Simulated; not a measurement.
**H-type WSSe bilayer (3R stacking) in a perpendicular field**

Wanted: the out-of-plane response of the H-type WSSe bilayer (3R stacking). A positive field points along +c.

Calculated with an electronic-structure code; plane-wave DFT, PBE-D4, built-in PAW (set soft_1); PAW set soft_1, in the first sound run; inputs show where later runs differ.

## (1) Set-up

The cell holds 6 atoms: 2 Se, 2 W and 2 S. Its edges and angles: a = 3.250 Å, b = 3.250 Å, c = 51.560 Å, α = 90.0°, β = 90.0°, γ = 120.0°. Regions: layer 1: 2H-WSSe, 3 atoms (1 Se, 1 W and 1 S); layer 2: 2H-WSSe, 3 atoms (1 Se, 1 W and 1 S). Vacuum lies along c.

## (2) Relaxation

The starting cell is a guess, so the in-plane lattice and the atoms are relaxed first, with the slab cut off from its images along the normal.

File input.yaml:

```yaml
crystal:
  lattice:
    - [3.25, 0.0, 0.0]
    - [-1.625, 2.8145825623, 0.0]
    - [0.0, 0.0, 51.5596256159]
  atoms:
    - { symbol: Se, position: [0.3333333333, 0.6666666667, 0.400507175] }
    - { symbol: W, position: [0.0, 0.0, 0.4375656275] }
    - { symbol: S, position: [0.3333333333, 0.6666666667, 0.4704225936] }
    - { symbol: Se, position: [0.6666666667, 0.3333333333, 0.5295774064] }
    - { symbol: W, position: [0.3333333333, 0.6666666667, 0.5666358588] }
    - { symbol: S, position: [0.6666666667, 0.3333333333, 0.599492825] }
  periodic: [true, true, false]
kpoints:
  mp_grid: { grid: [12, 12, 1] }
hamiltonian:
  xc: pbe
  dispersion: d4
  pseudopotentials: { kind: paw, paw: { folder: soft_1 } }
scf:
  occupations: { method: fermi_dirac, width: 0.05 }
  convergence: { dr2_threshold: 1.0e-09 }
relax:
  f_tol: 0.004
  max_steps: 90
  cell: {}
output:
  write_potential: true
  write_density: true
  volumetric_format: npy
```

The run is started by

```sh
$ dft run input.yaml --threads 4 --pin off --max-ram 6144MiB --backend cpu --events-out ev --progress --plain --runs-dir out
```

Numbers of over 12 decimals in the logs are rounded to 6 here.

The log of the run:

```text
Warning: relax.cell: scf.convergence.dr2_threshold = 1e-9 eV is looser than the 1.46180155347e-10 eV advised for a relaxation that steers and ends on the stress (1e-10 eV for each atom of the cell: 6, times the square of relax.cell.stress_2d_tol = 0.05 N/m over 20.3 Å (the atoms' height at the walk's start and 5 Å past either face), 2.468e-2 GPa, over a crystal's default 0.05). What an SCF threshold leaves in a stress goes as its square root, and in the free energy as the threshold itself, and one threshold admits the most on a small cell: [figures from the program's tests cut] Set scf.convergence.dr2_threshold to 1.46180155347e-10 eV or tighter. [rest of the remark cut]
Engine: dft, aarch64-unknown-linux-gnu
Pseudopotentials: kind: paw
Pseudopotential: Se, paw, valence charge 16, recommended cutoff 420 eV (normal), soft_1/Se.paw
Pseudopotential: W, paw, valence charge 14, recommended cutoff 420 eV (normal), soft_1/W.paw
Pseudopotential: S, paw, valence charge 6, recommended cutoff 420 eV (normal), soft_1/S.paw
Functional definition: PBE
  parameter kappa = 0.804
  parameter beta = 0.066725
  exchange = pbe_x(kappa = kappa, mu = beta*pi^2/3)
  correlation = pbe_c(beta = beta)
Crystal: 6 atoms, lattice volume = 471.636 Å³
Basis set: ecut = 420 eV, 9425 PW (Γ), exchange–correlation on 48×48×720 points (8 copies of the dense FFT grid, shifted against one another)
Bands: 44, of which v1, the nominal top of the filled ones, is band 36 counted from 1 (35 counted from 0)
Symmetry: 6 space group operations
Space group: P3m1 (ITA 156), of the structure as read, at distance tolerance 7.8e-5 Å
k-points: 19 of 144 (time reversal used)
Non-local potential: Se, projectors of the file, l = 0: 2, l = 1: 2, l = 2: 3, l = 3: 1
Non-local potential: W, projectors of the file, l = 0: 3, l = 1: 2, l = 2: 2, l = 3: 1
Non-local potential: S, projectors of the file, l = 0: 2, l = 1: 2, l = 2: 1
PAW form: soft (Blöchl's): semilocal exchange-correlation on the pseudo side does not see the compensation charge
PAW one-centre angular grid: Se, 590 points (default); XC on 64 Gauss nodes
PAW one-centre angular grid: W, 590 points (default); XC on 64 Gauss nodes
PAW one-centre angular grid: S, 110 points (default); XC on 64 Gauss nodes
Initial density: superposition of atomic densities (neutral atoms: chi_scale 0, normalization atom)
Initial wavefunctions: pseudopotential atomic-orbital guess
Functional: x = pbe(κ = 0.804, μ = 0.219515), c = pbe(β = 0.066725)
SCF iter   1: F=—  HF=-33520.345810 eV  |F-HF|=—  |Δ(HF+E_count)|=         —  Δρ=2.02e-2  dr2=3.30e0  ethr=3.10e-3  ⟨swp⟩=17.6  Hψ=5676  notcnv=0
preconditioner: auto → Resta (q_TF=auto, 1.995 Å⁻¹)  ε∞=2.6  [insulator: Δε(μ)=1.140 eV  Ē_g=8.072 eV  σ=0.050 eV  W_gap=1.00  n_scr=32 (ndim 8)  ℏωp=10.3 eV  f_vac=0.727  D(μ)=0.00/eV (n_scr^D=0)  ε∞_Penn≈2.6  vacuum switching on, ρ_ref=4.7e-3 e/Å³]
SCF iter   2: F=—  HF=-33520.034471 eV  |F-HF|=—  |Δ(HF+E_count)|=   3.11e-1  Δρ=1.30e-2  dr2=3.00e1  ethr=3.10e-3  ⟨swp⟩=4.1  Hψ=1670  notcnv=0  defer=39  recentre
preconditioner: auto → LDOS  [metal: Δε(μ)=0.044 eV  Ē_g=7.709 eV  σ=0.050 eV  W_gap=0.22  n_scr=32 (ndim 8)  ℏωp=10.3 eV  f_vac=0.727  D(μ)=5.75/eV (n_scr^D=24)  β→1.0]
SCF iter   3: F=—  HF=-33519.810313 eV  |F-HF|=—  |Δ(HF+E_count)|=   2.24e-1  Δρ=1.24e-2  dr2=1.12e0  ethr=3.10e-3  ⟨swp⟩=3.9  Hψ=1429  notcnv=0  defer=28
SCF iter   4: F=—  HF=-33519.701219 eV  |F-HF|=—  |Δ(HF+E_count)|=   1.09e-1  Δρ=5.05e-3  dr2=1.49e0  ethr=1.55e-3  ⟨swp⟩=4.1  Hψ=1659  notcnv=0  defer=40
SCF iter   5: F=—  HF=-33519.635534 eV  |F-HF|=—  |Δ(HF+E_count)|=   6.57e-2  Δρ=3.77e-3  dr2=6.49e-1  ethr=1.55e-3  ⟨swp⟩=4.5  Hψ=1725  notcnv=0  defer=41
SCF iter   6: F=—  HF=-33519.595290 eV  |F-HF|=—  |Δ(HF+E_count)|=   4.02e-2  Δρ=2.25e-3  dr2=8.95e-2  ethr=9.01e-4  ⟨swp⟩=3.0  Hψ=1366  notcnv=0  defer=27
SCF iter   7: F=—  HF=-33519.585817 eV  |F-HF|=—  |Δ(HF+E_count)|=   9.47e-3  Δρ=6.31e-4  dr2=6.15e-3  ethr=1.24e-4  ⟨swp⟩=2.9  Hψ=1381  notcnv=0  defer=27
SCF iter   8: F=—  HF=-33519.586148 eV  |F-HF|=—  |Δ(HF+E_count)|=   3.31e-4  Δρ=2.76e-4  dr2=4.49e-3  ethr=8.55e-6  ⟨swp⟩=3.1  Hψ=1376  notcnv=0  defer=27
SCF iter   9: F=—  HF=-33519.586052 eV  |F-HF|=—  |Δ(HF+E_count)|=   9.57e-5  Δρ=1.41e-4  dr2=2.26e-3  ethr=6.24e-6  ⟨swp⟩=1.3  Hψ=873  notcnv=0  defer=27
SCF iter  10: F=—  HF=-33519.585911 eV  |F-HF|=—  |Δ(HF+E_count)|=   1.41e-4  Δρ=1.75e-4  dr2=9.98e-4  ethr=3.13e-6  ⟨swp⟩=2.9  Hψ=1181  notcnv=0  defer=27
SCF iter  11: F=—  HF=-33519.585818 eV  |F-HF|=—  |Δ(HF+E_count)|=   9.33e-5  Δρ=1.11e-4  dr2=1.35e-4  ethr=1.39e-6  ⟨swp⟩=2.8  Hψ=1159  notcnv=0  defer=27
SCF iter  12: F=—  HF=-33519.585794 eV  |F-HF|=—  |Δ(HF+E_count)|=   2.37e-5  Δρ=4.66e-5  dr2=2.48e-5  ethr=1.88e-7  ⟨swp⟩=2.9  Hψ=1369  notcnv=0  defer=27
SCF iter  13: F=—  HF=-33519.585794 eV  |F-HF|=—  |Δ(HF+E_count)|=   1.77e-7  Δρ=1.23e-5  dr2=1.28e-6  ethr=3.45e-8  ⟨swp⟩=3.2  Hψ=1533  notcnv=0  defer=27
SCF iter  14: F=—  HF=-33519.585682 eV  |F-HF|=—  |Δ(HF+E_count)|=   1.12e-4  Δρ=4.36e-6  dr2=3.91e-7  ethr=1.77e-9  ⟨swp⟩=3.5  Hψ=1646  notcnv=0  defer=27
SCF iter  15: F=—  HF=-33519.585682 eV  |F-HF|=—  |Δ(HF+E_count)|=   8.22e-8  Δρ=3.97e-6  dr2=9.52e-7  ethr=5.43e-10  ⟨swp⟩=2.8  Hψ=1265  notcnv=0  defer=27  recentre
SCF iter  16: F=—  HF=-33519.585682 eV  |F-HF|=—  |Δ(HF+E_count)|=   6.49e-8  Δρ=1.28e-6  dr2=1.39e-8  ethr=5.43e-10  ⟨swp⟩=2.9  Hψ=1204  notcnv=0  defer=27
SCF iter  17: F=-33519.585682 eV  HF=-33519.585682 eV  |F-HF|=1.09e-8  |Δ(HF+E_count)|=   7.77e-9  Δρ=3.90e-7  dr2=8.31e-10  ethr=1.39e-12  ⟨swp⟩=12.0  Hψ=7796  notcnv=0
SCF 1 converged in 17 iterations: F = -33519.585682 eV  dr2 = 8.31e-10
  greatest PAW one-centre occupation: 1.000 electrons in one spin orbital (limit 2), on the Se atom at site 3 (counted from 0), in its partial waves of l = 2
relax step   1: F+E_penalty+E_count = -33519.58568233 eV  Δ(F+E_penalty+E_count) = +0.000e0 eV  max|allowed force component| = 2.711e0 eV/Å  Δτ_max = 0.0000 Å  P = -13.431 N/m  Ω = 471.636 Å³  fix = [c, alpha, beta]  reactions: c +0.000 N/m  (17 SCF iters, accepted)
Crystal: 6 atoms, lattice volume = 464.963 Å³
Basis set: ecut = 420 eV, 9233 PW (Γ), exchange–correlation on 48×48×720 points (8 copies of the dense FFT grid, shifted against one another)
Initial density: handed on by an earlier stage of this run
Initial wavefunctions: those handed on with the density
iter 1 solved again at ethr=6.91e-4 eV; its pass at ethr=3.10e-3 eV (dr2=4.98e-1 eV) is discarded
[...]
SCF iter   8: F=—  HF=-33520.666152 eV  |F-HF|=—  |Δ(HF+E_count)|=   2.42e-5  Δρ=3.48e-5  dr2=3.97e-6  ethr=2.47e-7  ⟨swp⟩=2.9  Hψ=1339  notcnv=0  defer=36
SCF iter   9: F=—  HF=-33520.665992 eV  |F-HF|=—  |Δ(HF+E_count)|=   1.59e-4  Δρ=1.20e-5  dr2=2.23e-6  ethr=5.51e-9  ⟨swp⟩=4.1  Hψ=1915  notcnv=0  defer=36
SCF iter  10: F=—  HF=-33520.665992 eV  |F-HF|=—  |Δ(HF+E_count)|=   6.62e-8  Δρ=5.55e-6  dr2=1.43e-7  ethr=3.09e-9  ⟨swp⟩=2.6  Hψ=1184  notcnv=0  defer=36
SCF iter  11: F=—  HF=-33520.665992 eV  |F-HF|=—  |Δ(HF+E_count)|=   9.37e-8  Δρ=2.38e-6  dr2=2.60e-8  ethr=1.98e-10  ⟨swp⟩=3.8  Hψ=1851  notcnv=0  defer=36
SCF iter  12: F=—  HF=-33520.665993 eV  |F-HF|=—  |Δ(HF+E_count)|=   4.91e-8  Δρ=8.54e-7  dr2=1.38e-8  ethr=3.61e-11  ⟨swp⟩=3.4  Hψ=1725  notcnv=0  defer=36
SCF iter  13: F=—  HF=-33520.665993 eV  |F-HF|=—  |Δ(HF+E_count)|=   5.38e-9  Δρ=5.73e-7  dr2=1.86e-8  ethr=1.91e-11  ⟨swp⟩=2.9  Hψ=1224  notcnv=0  defer=36
SCF iter  14: F=—  HF=-33520.665993 eV  |F-HF|=—  |Δ(HF+E_count)|=   1.54e-9  Δρ=1.99e-7  dr2=1.53e-9  ethr=1.91e-11  ⟨swp⟩=2.4  Hψ=1003  notcnv=0  defer=36
SCF iter  15: F=-33520.665993 eV  HF=-33520.665993 eV  |F-HF|=4.37e-10  |Δ(HF+E_count)|=  1.46e-11  Δρ=7.45e-8  dr2=4.44e-11  ethr=1.39e-12  ⟨swp⟩=12.7  Hψ=6026  notcnv=0
SCF 3 converged in 15 iterations: F = -33520.665993 eV  dr2 = 4.44e-11
relax step   3: F+E_penalty+E_count = -33520.66599253 eV  Δ(F+E_penalty+E_count) = -5.631e-2 eV  max|allowed force component| = 6.409e-2 eV/Å  Δτ_max = 0.1942 Å  P = +0.195 N/m  Ω = 461.133 Å³  energy of the carried Pulay correction = +5.491e-4 eV  fix = [c, alpha, beta]  reactions: c +0.000 N/m  (15 SCF iters, accepted)
[...]
relax step   4: F+E_penalty+E_count = -33520.66598811 eV  Δ(F+E_penalty+E_count) = +4.413e-6 eV  max|allowed force component| = 3.403e-2 eV/Å  Δτ_max = 0.0921 Å  P = +0.018 N/m  Ω = 463.060 Å³  energy of the carried Pulay correction = +4.474e-4 eV  fix = [c, alpha, beta]  reactions: c +0.000 N/m  (13 SCF iters, accepted)
[...]
relax step   5: F+E_penalty+E_count = -33520.66810999 eV  Δ(F+E_penalty+E_count) = -2.122e-3 eV  max|allowed force component| = 7.180e-3 eV/Å  Δτ_max = 0.0425 Å  P = -0.057 N/m  Ω = 462.899 Å³  energy of the carried Pulay correction = +4.559e-4 eV  fix = [c, alpha, beta]  reactions: c -0.000 N/m  (12 SCF iters, accepted)
[...]
relax step   6: F+E_penalty+E_count = -33520.66814718 eV  Δ(F+E_penalty+E_count) = -3.719e-5 eV  max|allowed force component| = 3.913e-3 eV/Å  Δτ_max = 0.0030 Å  P = +0.018 N/m  Ω = 462.588 Å³  energy of the carried Pulay correction = +4.723e-4 eV  fix = [c, alpha, beta]  reactions: c +0.000 N/m  (9 SCF iters, accepted)
Initial wavefunctions: pseudopotential atomic-orbital guess (no wavefunctions were taken with the density)
iter 1 solved again at ethr=5.92e-7 eV; its pass at ethr=3.10e-3 eV (dr2=4.27e-4 eV) is discarded
SCF iter   1: F=—  HF=-33520.667695 eV  |F-HF|=—  |Δ(HF+E_count)|=         —  Δρ=1.60e-5  dr2=2.12e-7  ethr=5.92e-7  ⟨swp⟩=6.2  Hψ=9486  notcnv=0
eigensolver tolerance schedule: the retry pair's looser diagonalisation over-reported the residual by 2014.98 of it (diagonalisation noise at 0.63 of the residual, at the tolerance the schedule requests for it); recorded, not acted on — ethr = c·dr2/N_el stays at c = 1.0e-1
SCF iter   2: F=—  HF=-33520.667586 eV  |F-HF|=—  |Δ(HF+E_count)|=   1.09e-4  Δρ=8.35e-6  dr2=8.63e-8  ethr=2.94e-10  ⟨swp⟩=5.4  Hψ=2909  notcnv=0
SCF iter   3: F=—  HF=-33520.667586 eV  |F-HF|=—  |Δ(HF+E_count)|=   4.89e-8  Δρ=3.68e-6  dr2=5.34e-8  ethr=1.20e-10  ⟨swp⟩=3.3  Hψ=1483  notcnv=0
SCF iter   4: F=—  HF=-33520.667586 eV  |F-HF|=—  |Δ(HF+E_count)|=   5.09e-9  Δρ=9.65e-7  dr2=1.19e-8  ethr=7.42e-11  ⟨swp⟩=3.0  Hψ=1367  notcnv=0
SCF iter   5: F=—  HF=-33520.667586 eV  |F-HF|=—  |Δ(HF+E_count)|=  7.28e-11  Δρ=4.01e-7  dr2=4.10e-9  ethr=1.65e-11  ⟨swp⟩=3.2  Hψ=1452  notcnv=0
SCF iter   6: F=-33520.667586 eV  HF=-33520.667586 eV  |F-HF|=2.33e-10  |Δ(HF+E_count)|=  8.80e-10  Δρ=2.25e-7  dr2=2.44e-10  ethr=1.39e-12  ⟨swp⟩=14.6  Hψ=7238  notcnv=0
SCF 7 converged in 6 iterations: F = -33520.667586 eV  dr2 = 2.44e-10
relax step   7: F+E_penalty+E_count = -33520.66758632 eV  Δ(F+E_penalty+E_count) = +5.609e-4 eV  max|allowed force component| = 3.775e-3 eV/Å  Δτ_max = 0.0000 Å  P = +0.027 N/m  Ω = 462.588 Å³  fix = [c, alpha, beta]  reactions: c +0.000 N/m  stress off target by 2.67e-2 N/m on what of the cell is left free  SCF on the basis re-selected at this cell (its energy is not comparable with the rows above)  (6 SCF iters)
basis re-selected at this cell: Δ(F+E_penalty+E_count) = +5.609e-4 eV, ΔP = +0.008 N/m vs the last step (what re-selecting the basis moved, of the pressure what is left beyond the Pulay correction that the steps carried, after the strain that the cell walked since its last selection, with what the two solves' SCF thresholds leave and, on support functions, any second-order correction that the steps lacked; it is no m [...]
SCF converged after 6 iterations
Free energy (F): -33520.667586 eV
Harris-Foulkes:  -33520.667586 eV  (|F-HF|=2.33e-10)
Internal energy: -33520.667585 eV  (E = F + TS)
E sigma→0 (E₀):  -33520.667586 eV
Entropy (-TS):   -0.000001 eV (-0.000 meV/atom)
Fermi energy:    -4.484487 eV
--- Per-component energies (eV) ---
  E_band       = -2284.931691
  E_kinetic    = 1279.510992
  E_local      = -479004.706633  (includes V_loc(G=0)·N_el)
  E_nonlocal   = -690.190910
  E_hartree    = 238830.180216
  E_xc         = -885.026099
  E_vxc        = -811.217080  (∫ρ·V_xc dr)
  E_paw        = -22632.061755  (= ΣΔE_a)
  E_vpaw       = -718.691563  (= ΣTr[D̂ρ^β])
  E_aug_tail   = -0.000428  (compensation charges beyond the density's cutoff)
  E_ewald      = 229584.135043
  E_disp       = -2.508011  (pairwise vdW)
  E_smearing   = -0.000001  (= −TS)
  E_closure    = 0.000000  (closes the sum)
  Σ components = -33520.667586   (vs F -33520.667586, Δ=0.00e0)
--- Forces (eV/Å), atoms counted from 1 ---
  atom   1  Se    -0.00000000     0.00000000     0.00195663
  atom   2  W     -0.00000000    -0.00000000    -0.00208473
  atom   3  S      0.00000000    -0.00000000    -0.00088800
  atom   4  Se    -0.00000000     0.00000000     0.00377510
  atom   5  W      0.00000000    -0.00000000    -0.00239815
  atom   6  S      0.00000000     0.00000000    -0.00035754
  max |Σ_I F_I| component: 3.31e-6 eV/Å
--- 2D stress c σ (N/m, compression-positive) ---
        0.026674       0.000000       0.000000
        0.000000       0.026674       0.000000
        0.000000       0.000000       0.000000
  P = ½ c Tr σ = 0.0267 N/m
--- Band table (eV; the first three rows and the last of 19) ---
  k-point 0: bands = [... 32 lower, -6.3297, -6.3297, -5.6560, -4.9783, -2.7365, -2.7365, -2.4637, -2.4637, ... 4 higher]
  k-point 1: bands = [... 32 lower, -6.4851, -6.4066, -5.6509, -5.1141, -2.8958, -2.7853, -2.6900, -2.4459, ... 4 higher]
  k-point 2: bands = [... 32 lower, -6.7544, -6.5762, -5.9076, -5.4839, -3.4729, -2.9527, -2.9293, -2.5367, ... 4 higher]
  k-point 18: bands = [... 32 lower, -7.9514, -7.5325, -5.6786, -5.1183, -3.8671, -3.2879, -2.6734, -2.1215, ... 4 higher]
  the weakly bound empty levels are not read free of the cell's end (no_gap_told)
--- Relaxed structure (6 steps of the walk, 6 accepted, 1 SCFs on fresh bases) ---
  F+E_penalty+E_count = -33520.66758632 eV   max|allowed force component| = 3.775e-3 eV/Å   (the final SCF, on the basis selected at the relaxed cell)
  cell:  # Å, volume = 462.5877 Å³
    - [3.218673, 0.0, 0]
    - [-1.609336, 2.787453, 0]
    - [0, 0, 51.5596256159]
  atoms:
    - { symbol: Se, position: [0.333333, 0.666667, 0.408211] }
    - { symbol: W, position: [-1.8503717076816675e-17, -3.3923481307901133e-17, 0.441548] }
    - { symbol: S, position: [0.333333, 0.666667, 0.471407] }
    - { symbol: Se, position: [0.666667, 0.333333, 0.528837] }
    - { symbol: W, position: [0.333333, 0.666667, 0.562141] }
    - { symbol: S, position: [0.666667, 0.333333, 0.592058] }
```

Elapsed: 74 s, on 4 threads of Arm Neoverse V2, shared host; peak memory 0.97 GiB; 4.9 min of CPU time.

Step by step:

| step | energy less that of the first step (eV) | largest force component (eV/Å) | volume (Å³) |
| --- | --- | --- | --- |
| 1 | 0.0000 | 2.7106 | 471.64 |
| 2 | -1.0240 | 0.9150 | 464.96 |
| 3 | -1.0803 | 0.0641 | 461.13 |
| 4 | -1.0803 | 0.0340 | 463.06 |
| 5 | -1.0824 | 0.0072 | 462.90 |
| 6 | -1.0825 | 0.0039 | 462.59 |
| 7* | -1.0819 | 0.0038 | 462.59 |

Relaxation steps marked * repeat the geometry before them on a plane-wave basis chosen anew for their cell, so energy and pressure can jump there.

The run keeps the 6 symmetry operations that it works with, so distortions that break them were not tested.

| cell as run | before | after | change |
| --- | --- | --- | --- |
| a (Å) | 3.250 | 3.219 | -1.0 % |
| b (Å) | 3.250 | 3.219 | -1.0 % |

The atoms that moved most (Å, along periodic axes as changes of fractional coordinates times the final cell, across vacuum about the mean position):

| atom | dx | dy | dz | length |
| --- | --- | --- | --- | --- |
| Se1 | 0.000 | 0.000 | 0.397 | 0.397 |
| S6 | 0.000 | 0.000 | -0.383 | 0.383 |
| W5 | 0.000 | 0.000 | -0.232 | 0.232 |
| W2 | 0.000 | 0.000 | 0.205 | 0.205 |
| S3 | 0.000 | 0.000 | 0.051 | 0.051 |
| Se4 | 0.000 | 0.000 | -0.038 | 0.038 |

The relaxed structure:

```cif
data_structure
_symmetry_space_group_name_H-M 'P 1'
_symmetry_Int_Tables_number 1
_cell_length_a 3.2187
_cell_length_b 3.2187
_cell_length_c 51.5596
_cell_angle_alpha 90.000
_cell_angle_beta 90.000
_cell_angle_gamma 120.000
_cell_volume 462.59
loop_
_atom_site_label
_atom_site_type_symbol
_atom_site_fract_x
_atom_site_fract_y
_atom_site_fract_z
_atom_site_occupancy
Se1 Se 0.33333 0.66667 0.40821 1
W2 W 0.00000 0.00000 0.44155 1
S3 S 0.33333 0.66667 0.47141 1
Se4 Se 0.66667 0.33333 0.52884 1
W5 W 0.33333 0.66667 0.56214 1
S6 S 0.66667 0.33333 0.59206 1
```

The lattice constant a goes from 3.250 to 3.219 Å.

(Part 1 of 4 ends here.)

[Logs are printed without paths, hosts, clocks, repeated set-up lines and the standing remarks that a program may print on its own settings, such as how far it seeks lower states.]

[Hosts, paths, dates, database ids (printed as entryN), source tags and the programs' standing remarks are cut or masked in the printed files.]

[Maps of the electrostatic potential energy from the program leave out the sawtooth potential of an applied field or a dipole correction, so their vacuum need not be flat; planar profiles and work functions include it.]
